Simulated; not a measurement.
## Na3SF (built on the sites of a database entry of Ag3SI): phonons and vibrational spectra

Task: relax Na3SF (built on the sites of a database entry of Ag3SI), then find its harmonic phonons.

Calculated with an electronic-structure code; DFT PBEsol, scalar-relativistic, plane waves, PAW.

The structure was built from a prototype and need not be the compound's stable phase.

## 1. The starting structure

Symmetry: R3, No. 146, trigonal system. Conventional cell: a = 7.161 Å, b = 7.161 Å, c = 8.770 Å, α = 90.00°, β = 90.00°, γ = 120.00°. Nearest to Na lie 2 S at 2.62 to 2.64 Å. Nearest to S lie 6 Na at 2.62 to 2.64 Å. Nearest to F lie 3 Na at 3.14 Å. Farther neighbours and most contacts between anions are not listed.

## 2. Rough relaxation

The start is far from rest, so a relaxation with loose tolerances brings it close first.

input.yaml reads:

```yaml
crystal:
  lattice:
    - [3.58053, 2.06722, 2.92349]
    - [-3.58053, 2.06722, 2.92349]
    - [0.0, -4.13444, 2.92349]
  atoms:
    - { symbol: Na, position: [0.53, 0.8895, 0.0175] }
    - { symbol: Na, position: [0.0175, 0.53, 0.8895] }
    - { symbol: Na, position: [0.8895, 0.0175, 0.53] }
    - { symbol: S, position: [0.0319, 0.0319, 0.0319] }
    - { symbol: F, position: [0.5, 0.5, 0.5] }
kpoints:
  mp_grid: { grid: [4, 4, 4] }
hamiltonian:
  xc: pbesol
scf:
  occupations: { method: gaussian, width: 0.1 }
output:
  forces: true
  stress: true
  eigenvalues: true
relax:
  adjacent_minimum: "off"
  f_tol: 0.05
  max_steps: 80
  cell: { stress_tol: 0.5 }
```

Started as:

```sh
$ dft run input.yaml --threads 8 --pin off --max-ram 14336MiB --backend cpu --events-out ev --progress --plain --runs-dir out
```

Numbers of over 12 decimals in the logs are rounded to 6 here.

The program printed:

```text
The last accepted step is kept in <dir> (removed where the run ends without a failure and the disk answers)
Engine: dft, x86_64-unknown-linux-gnu
Pseudopotentials: kind: paw
Pseudopotential: Na, paw, valence charge 9, recommended cutoff 420 eV (normal), Na.paw
Pseudopotential: S, paw, valence charge 6, recommended cutoff 420 eV (normal), S.paw
[...]
cell:  # Å, volume = 85.1678 Å³
    - [3.105084, 1.792721, 2.549987]
    - [-3.105084, 1.792721, 2.549987]
    - [-1.0991906894373317e-17, -3.585443, 2.549987]
  atoms:
    - { symbol: Na, position: [0.591739, 0.596799, 0.093757] }
    - { symbol: Na, position: [0.093757, 0.591739, 0.596799] }
    - { symbol: Na, position: [0.596799, 0.093757, 0.591739] }
    - { symbol: S, position: [0.092892, 0.092892, 0.092892] }
    - { symbol: F, position: [0.593713, 0.593713, 0.593713] }
[key lines of the parts left out:]
SCF converged after 5 iterations
Free energy (F): -6118.506328 eV
Fermi energy:    4.884973 eV
P = ⅓ Tr σ = -0.1100 GPa (-1.100 kbar)
```

Elapsed: 6.5 s, on 8 threads of Intel Xeon 6975P-C (Granite Rapids), shared host; peak memory 0.62 GiB; 40 s of CPU time.

Relaxation path:

```
step  energy less that of the first step (eV)  largest force component (eV/Å)  pressure (GPa)  volume (Å³)
   1                                   0.0000                          0.7137           -0.90       129.83
   2                                  -0.2900                          0.5988           -0.67       128.95
   3                                  -0.5037                          0.5590           -0.50       126.85
   4                                  -0.7235                          0.5239           -0.38       124.35
   5                                  -0.9501                          0.4391           -0.24       121.70
   6                                  -1.1533                          0.2477            0.07       118.93
   7                                  -1.2586                          0.5588            0.70       114.60
   8                                  -1.4292                          0.3442           -0.78       110.83
   9                                  -1.6316                          0.2560           -1.46       104.41
  10                                  -1.7576                          0.2947           -0.08        96.24
  11                                  -1.8771                          0.2788           -0.58        93.42
  12                                  -2.0106                          0.2158           -0.05        88.00
  13                                  -2.0995                          0.0575           -0.06        85.61
  14                                  -2.1101                          0.0093            0.04        85.17
 15*                                  -2.1040                          0.0092           -0.11        85.17
```

Relaxation steps marked * repeat the geometry before them on a plane-wave basis chosen anew for their cell, so energy and pressure can jump there.

Forces are held to the 3 operations that the run works with; a distortion that breaks them can't arise in this run.

```
     cell as run  before  after   change
           a (Å)   5.064  4.400  -13.1 %
           b (Å)   5.064  4.400  -13.1 %
           c (Å)   5.064  4.400  -13.1 %
           α (°)   90.00  89.78   -0.2 %
           β (°)   90.00  89.78   -0.2 %
           γ (°)   90.00  89.78   -0.2 %
volume (Å³/atom)   25.97  17.03  -34.4 %
```

The atoms that moved most (Å, as changes of fractional coordinates times the final cell):

```
atom      dx      dy      dz  length
 Na2   0.045   1.297  -0.394   1.356
 Na3  -1.146  -0.609  -0.394   1.356
 Na1   1.101  -0.687  -0.394   1.356
  F5   0.000   0.000   0.717   0.717
  S4   0.000   0.000   0.467   0.467
```

Final coordinates:

```xyz
5
Lattice="3.1051 1.7927 2.5500 -3.1051 1.7927 2.5500 0.0000 -3.5854 2.5500" Properties=species:S:1:pos:R:3 pbc="T T T"
Na   -0.0157    1.7946    3.2698
Na   -1.5463   -0.9109    3.2698
Na    1.5620   -0.8837    3.2698
S     0.0000    0.0000    0.7106
F     0.0000    0.0000    4.5419
```

A gap read on the k-mesh alone can miss the band edges.

This step gave:

```yaml
pressure: -0.1100 GPa
gap_on_the_k_mesh: 2.425 eV
volume_per_atom: 17.03 Å³
direct_gap_on_mesh: 2.564 eV
```

In this step the volume went from 25.97 to 17.03 Å³/atom.

## 3. Relaxation

Harmonic phonons are second derivatives at a point where the forces vanish, and they are wanted at zero stress, so atoms and cell are relaxed first.

input.yaml reads:

```yaml
crystal:
  lattice:
    - [3.1050843615, 1.792721292, 2.5499871288]
    - [-3.1050843615, 1.792721292, 2.5499871288]
    - [0.0, -3.5854425839, 2.5499871288]
  atoms:
    - { symbol: Na, position: [0.5917394993, 0.5967988203, 0.0937567506] }
    - { symbol: Na, position: [0.0937567506, 0.5917394993, 0.5967988203] }
    - { symbol: Na, position: [0.5967988203, 0.0937567506, 0.5917394993] }
    - { symbol: S, position: [0.0928916867, 0.0928916867, 0.0928916867] }
    - { symbol: F, position: [0.5937132432, 0.5937132432, 0.5937132432] }
kpoints:
  mp_grid: { grid: [6, 6, 6] }
hamiltonian:
  xc: pbesol
scf:
  occupations: { method: gaussian, width: 0.02 }
output:
  forces: true
  stress: true
  eigenvalues: true
  write_density: true
  write_potential: true
  elf: true
  volumetric_format: npy
relax:
  adjacent_minimum: "off"
  f_tol: 0.005
  max_steps: 80
  cell: { stress_tol: 0.05 }
```

The program printed:

```text
[...]
Crystal: 5 atoms, lattice volume = 85.168 Å³
Basis set: ecut = 420 eV, 1689 PW (Γ), exchange–correlation on 60×60×60 points (8 copies of the dense FFT grid, shifted against one another)
Bands: 25, of which v1, the nominal top of the filled ones, is band 20 counted from 1 (19 counted from 0)
Symmetry: 3 space group operations
[...]
k-points: 40 of 216 (time reversal used)
[...]
SCF iter   1: F=—  HF=-6118.529241 eV  |F-HF|=—  |Δ(HF+E_count)|=         —  Δρ=8.64e-3  dr2=5.18e-2  ethr=1.77e-3  ⟨swp⟩=6.2  Hψ=4128  notcnv=0
[...]
SCF iter   7: F=-6118.512452 eV  HF=-6118.512452 eV  |F-HF|=3.09e-8  |Δ(HF+E_count)|=   1.54e-7  Δρ=7.11e-6  dr2=1.69e-8  ethr=2.50e-10  ⟨swp⟩=11.3  Hψ=6334  notcnv=0
SCF 1 converged in 7 iterations: F = -6118.512452 eV  dr2 = 1.69e-8
  Residual-converged pass: ⟨swp⟩=1.0  Hψ=1160  notcnv=0  max |occ|·‖R‖ = 7.0e-9 eV (tolerance 1.0e-8 eV)  dr2=1.69e-8  dr2_onsite=5.37e-10  max |Δocc| = 0.0e0
[...]
relax step   1: F+E_penalty+E_count = -6118.51245179 eV  Δ(F+E_penalty+E_count) = +0.000e0 eV  max|allowed force component| = 9.276e-3 eV/Å  Δτ_max = 0.0000 Å  P = -0.120 GPa  Ω = 85.168 Å³  (7 SCF iters, dr2 threshold 1.00e-7 eV, accepted)
Crystal: 5 atoms, lattice volume = 85.046 Å³
[...]
SCF iter   4: F=-6118.512883 eV  HF=-6118.512883 eV  |F-HF|=7.62e-9  |Δ(HF+E_count)|=   6.63e-7  Δρ=1.44e-5  dr2=1.11e-7  ethr=4.76e-10  ⟨swp⟩=6.7  Hψ=6226  notcnv=0
SCF 2 converged in 4 iterations: F = -6118.512883 eV  dr2 = 1.11e-7
relax step   2: F+E_penalty+E_count = -6118.51288278 eV  Δ(F+E_penalty+E_count) = -4.310e-4 eV  max|allowed force component| = 8.202e-3 eV/Å  Δτ_max = 0.0024 Å  P = -0.065 GPa  Ω = 85.046 Å³  energy of the carried Pulay correction = +1.094e-4 eV  (4 SCF iters, dr2 threshold 1.90e-7 eV, accepted)
Crystal: 5 atoms, lattice volume = 84.878 Å³
Basis set: ecut = 420 eV, 1647 PW (Γ), exchange–correlation on 60×60×60 points (8 copies of the dense FFT grid, shifted against one another)
[...]
SCF iter   5: F=-6118.513259 eV  HF=-6118.513259 eV  |F-HF|=1.66e-8  |Δ(HF+E_count)|=   2.44e-7  Δρ=8.44e-6  dr2=3.62e-8  ethr=1.24e-10  ⟨swp⟩=8.3  Hψ=6181  notcnv=0
SCF 3 converged in 5 iterations: F = -6118.513259 eV  dr2 = 3.62e-8
relax step   3: F+E_penalty+E_count = -6118.51325862 eV  Δ(F+E_penalty+E_count) = -3.758e-4 eV  max|allowed force component| = 5.078e-3 eV/Å  Δτ_max = 0.0084 Å  P = +0.013 GPa  Ω = 84.878 Å³  energy of the carried Pulay correction = +2.613e-4 eV  (5 SCF iters, dr2 threshold 4.97e-8 eV, accepted)
[...]
relax step   4: F+E_penalty+E_count = -6118.51327156 eV  Δ(F+E_penalty+E_count) = -1.294e-5 eV  max|allowed force component| = 4.697e-4 eV/Å  Δτ_max = 0.0046 Å  P = +0.002 GPa  Ω = 84.902 Å³  energy of the carried Pulay correction = +2.397e-4 eV  (6 SCF iters, dr2 threshold 1.61e-9 eV, accepted)
[...]
SCF iter   6: F=-6118.513044 eV  HF=-6118.513044 eV  |F-HF|=2.64e-11  |Δ(HF+E_count)|=  2.46e-11  Δρ=3.43e-7  dr2=4.06e-11  ethr=1.00e-12  ⟨swp⟩=4.3  Hψ=4402  notcnv=0
SCF 5 converged in 6 iterations: F = -6118.513044 eV  dr2 = 4.06e-11
relax step   5: F+E_penalty+E_count = -6118.51304407 eV  Δ(F+E_penalty+E_count) = +2.275e-4 eV  max|allowed force component| = 4.569e-4 eV/Å  Δτ_max = 0.0000 Å  P = -0.004 GPa  Ω = 84.902 Å³  stress off target by 1.10e-2 GPa  SCF on the basis re-selected at this cell (its energy is not comparable with the rows above)  (6 SCF iters)
[...]
SCF converged after 6 iterations
Free energy (F): -6118.513044 eV
[...]
Internal energy: -6118.513044 eV  (E = F + TS)
E sigma→0 (E₀):  -6118.513044 eV
Fermi energy:    4.909303 eV
[...]
--- Forces (eV/Å), atoms counted from 1 ---
  atom   1  Na     0.00045687     0.00011410    -0.00011193
  atom   2  Na    -0.00032724     0.00033861    -0.00011193
  atom   3  Na    -0.00012962    -0.00045271    -0.00011193
  atom   4  S      0.00000000     0.00000000     0.00015335
  atom   5  F      0.00000000    -0.00000000    -0.00003462
  max |Σ_I F_I| component: 2.17e-4 eV/Å
--- Stress (GPa, compression-positive) ---
       -0.000075       0.000000      -0.000000
       -0.000000      -0.000075      -0.000000
       -0.000000      -0.000000      -0.010998
  P = ⅓ Tr σ = -0.0037 GPa (-0.037 kbar)
--- Band table (eV; the first three rows and the last of 40) ---
  k-point 0: bands = [... 16 lower, -0.9228, 3.5466, 3.5466, 3.5467, 6.1322, 9.1662, 9.1662, 13.2824, ... 1 higher]
  k-point 1: bands = [... 16 lower, -0.9198, 2.9951, 3.5505, 3.5506, 6.6887, 9.3147, 9.6762, 12.5835, ... 1 higher]
  k-point 2: bands = [... 16 lower, -0.9132, 2.2267, 3.5584, 3.5586, 7.5841, 9.6650, 10.3369, 11.8641, ... 1 higher]
  k-point 39: bands = [... 16 lower, -1.2146, 2.5759, 2.5764, 2.5764, 9.3658, 9.3681, 9.3681, 11.9359, ... 1 higher]
--- Relaxed structure (4 steps of the walk, 4 accepted, 1 SCFs on fresh bases) ---
[...]
cell:  # Å, volume = 84.9020 Å³
    - [3.107559, 1.794150, 2.537983]
    - [-3.107559, 1.794150, 2.537983]
    - [0, -3.588300, 2.537983]
  atoms:
    - { symbol: Na, position: [0.593658, 0.593914, 0.093783] }
    - { symbol: Na, position: [0.093783, 0.593658, 0.593914] }
    - { symbol: Na, position: [0.593914, 0.093783, 0.593658] }
    - { symbol: S, position: [0.093766, 0.093766, 0.093766] }
    - { symbol: F, position: [0.593779, 0.593779, 0.593779] }
```

The job ended after 3.5 s (8 threads; peak memory 0.6 GiB; 22 s of CPU time).

The steps of the relaxation:

```
step  energy less that of the first step (eV)  largest force component (eV/Å)  pressure (GPa)  volume (Å³)
   1                                   0.0000                          0.0093           -0.12        85.17
   2                                  -0.0004                          0.0082           -0.07        85.05
   3                                  -0.0008                          0.0051            0.01        84.88
   4                                  -0.0008                          0.0005            0.00        84.90
  5*                                  -0.0006                          0.0005            0.00        84.90
```

Relaxation steps marked * repeat the geometry before them on a plane-wave basis chosen anew for their cell, so energy and pressure can jump there.

Forces are held to the 3 operations that the run works with; a distortion that breaks them can't arise in this run.

```
     cell as run  before  after  change
           a (Å)   4.400  4.395  -0.1 %
           b (Å)   4.400  4.395  -0.1 %
           c (Å)   4.400  4.395  -0.1 %
           α (°)   89.78  89.99  +0.2 %
           β (°)   89.78  89.99  +0.2 %
           γ (°)   89.78  89.99  +0.2 %
volume (Å³/atom)   17.03  16.98  -0.3 %
```

The atoms that moved most (Å, as changes of fractional coordinates times the final cell):

```
atom      dx      dy      dz  length
 Na1   0.015  -0.002  -0.002   0.015
 Na2  -0.006   0.014  -0.002   0.015
 Na3  -0.009  -0.012  -0.002   0.015
  S4   0.000   0.000   0.007   0.007
```

Numbers from this step:

| Quantity | Value |
| --- | --- |
| pressure | -0.003716 GPa |
| gap on the k-mesh | 2.446 eV |
| volume per atom | 16.98 Å³ |
| direct gap on mesh | 2.585 eV |

Electrostatic potential energy in the ac plane of the cell as run, not the conventional one, at fractional y = 0.594, with atoms of Na and F within 0.2 Å of it. With pseudopotentials it is smooth inside the atoms' cores, unlike the true potential.

Values in eV, 14 rows by 14 columns, each cell a mean:
```
  7   7   7   7   6   4   2  -6 -11  -7   0   4   6   7
  5   5   5   6   6   5   4   3   2   3   4   5   6   6
  1   0   1   3   5   6   6   5   5   5   6   6   5   4
-13 -22 -16  -3   3   6   5  -8 -17 -11   3   6   4   0
-43 -60 -49 -16   1   5  -2 -32 -39 -34 -11   5   3  -7
-54 -68 -60 -22   0   5  -7 -37 -42 -39 -17   5   2 -11
-36 -54 -43 -13   2   5   0 -29 -37 -32  -8   5   3  -6
 -6 -11  -7   0   4   6   6   0  -7  -2   5   6   4   2
  3   2   2   4   5   6   6   5   5   5   6   6   5   4
  6   6   6   6   6   5   4   2   0   1   3   5   6   6
  7   7   7   7   6   4   0 -13 -22 -16  -3   3   6   7
  8   8   8   7   6   2  -7 -43 -60 -49 -16   1   5   7
  8   8   8   7   6   2 -11 -54 -68 -60 -22   0   5   7
  8   8   8   7   6   3  -6 -36 -54 -43 -13   1   5   7
```
Columns run along a (4.4 Å; values clipped at the 3rd and 97th percentile), rows up along c (4.4 Å). Atoms in or near the plane, at fractional coordinates: Na at (0.59, 0.09), Na at (0.09, 0.59), F at (0.59, 0.59).

ELF in the ac plane of the cell as run, not the conventional one, at fractional y = 0.594, with atoms of Na and F within 0.2 Å of it. It is the smooth field of the valence electrons, not physical close to the nuclei.

Ten even steps from '0' (0.02) to '9' (0.79), each cell a mean:
```
00000014541000
00000000000000
12100135654100
67630279998401
75660499899504
63561499689605
76750399999504
56520269997301
01000023442100
00000000100000
00000025663000
00000057566100
00000166357200
00000057676100
```
Columns run along a (4.4 Å), rows up along c (4.4 Å). Atoms in or near the plane, at fractional coordinates: Na at (0.59, 0.09), Na at (0.09, 0.59), F at (0.59, 0.59).

Valence density in the ac plane of the cell as run, not the conventional one, at fractional y = 0.594, with atoms of Na and F within 0.2 Å of it. It is the smooth field of the valence electrons, not physical close to the nuclei.

Ten even steps from '_' (0 e/Å³) to '@' (18 e/Å³), each cell a mean:
```
____________________________
____________________________
____________________________
__....__________....________
--##==..______::==--..______
++@@##..______--**==..______
--++--________::--::________
____________________________
____________________________
____________________________
________________....________
______________--##==..______
______________++@@##..______
______________--++--________
```
Columns run along a (4.4 Å), rows up along c (4.4 Å). Atoms in or near the plane, at fractional coordinates: Na at (0.59, 0.09), Na at (0.09, 0.59), F at (0.59, 0.59).

In this step the volume went from 17.03 to 16.98 Å³/atom.

## 4. Tight relaxation

Phonons need a cell at rest on their own settings, so the relaxation is repeated with tight tolerances on forces and stress on the k mesh and occupations of the first response run.

input.yaml reads:

```yaml
crystal:
  lattice:
    - [3.1075587508, 1.7941498813, 2.5379828365]
    - [-3.1075587508, 1.7941498813, 2.5379828365]
    - [0.0, -3.5882997625, 2.5379828366]
  atoms:
    - { symbol: Na, position: [0.593657934, 0.5939141458, 0.0937828949] }
    - { symbol: Na, position: [0.0937828949, 0.593657934, 0.5939141458] }
    - { symbol: Na, position: [0.5939141458, 0.0937828949, 0.593657934] }
    - { symbol: S, position: [0.0937661323, 0.0937661323, 0.0937661323] }
    - { symbol: F, position: [0.5937788931, 0.5937788931, 0.5937788931] }
kpoints:
  mp_grid: { grid: [6, 6, 6] }
hamiltonian:
  xc: pbesol
scf:
  occupations: { method: fixed }
output:
  forces: true
  stress: true
  eigenvalues: true
relax:
  adjacent_minimum: "off"
  f_tol: 0.001
  max_steps: 60
  cell: { stress_tol: 0.01 }
```

The program printed:

```text
[...]
Crystal: 5 atoms, lattice volume = 84.902 Å³
Basis set: ecut = 420 eV, 1647 PW (Γ), exchange–correlation on 60×60×60 points (8 copies of the dense FFT grid, shifted against one another)
Bands: 25, of which v1, the nominal top of the filled ones, is band 20 counted from 1 (19 counted from 0)
Symmetry: 3 space group operations
[...]
k-points: 40 of 216 (time reversal used)
[...]
cell:  # Å, volume = 84.8984 Å³
    - [3.107650, 1.794203, 2.537725]
    - [-3.107650, 1.794203, 2.537725]
    - [0, -3.588405, 2.537725]
  atoms:
    - { symbol: Na, position: [0.593679, 0.593896, 0.093776] }
    - { symbol: Na, position: [0.093776, 0.593679, 0.593896] }
    - { symbol: Na, position: [0.593896, 0.093776, 0.593679] }
    - { symbol: S, position: [0.093776, 0.093776, 0.093776] }
    - { symbol: F, position: [0.593773, 0.593773, 0.593773] }
[key lines of the parts left out:]
SCF converged after 10 iterations
Free energy (F): -6118.513043 eV
Fermi energy:    3.686553 eV
P = ⅓ Tr σ = -0.0021 GPa (-0.021 kbar)
```

Elapsed: 2.2 s, on 8 threads; peak memory 0.59 GiB; 14 s of CPU time.

Little changed from the start: no atom moved by 0.005 Å and no cell edge by 0.1 %.

Numbers from this step:

```yaml
pressure: -0.002070 GPa
direct_gap_on_mesh: 2.586 eV
```

The largest force component left is 0.39 meV/Å and the pressure is -0.002 GPa, within the tolerances set. The cell now holds 16.98 Å³/atom. Within 0.01 Å the structure now has space group Pm-3m, not the R3 of the start.

(Continued in part 2 of 3.)

[Logs are printed without paths, hosts, clocks, repeated set-up lines and the standing remarks that a program may print on its own settings, such as how far it seeks lower states.]

[Hosts, paths, dates, database ids (printed as entryN), source tags and the programs' standing remarks are cut or masked in the printed files.]
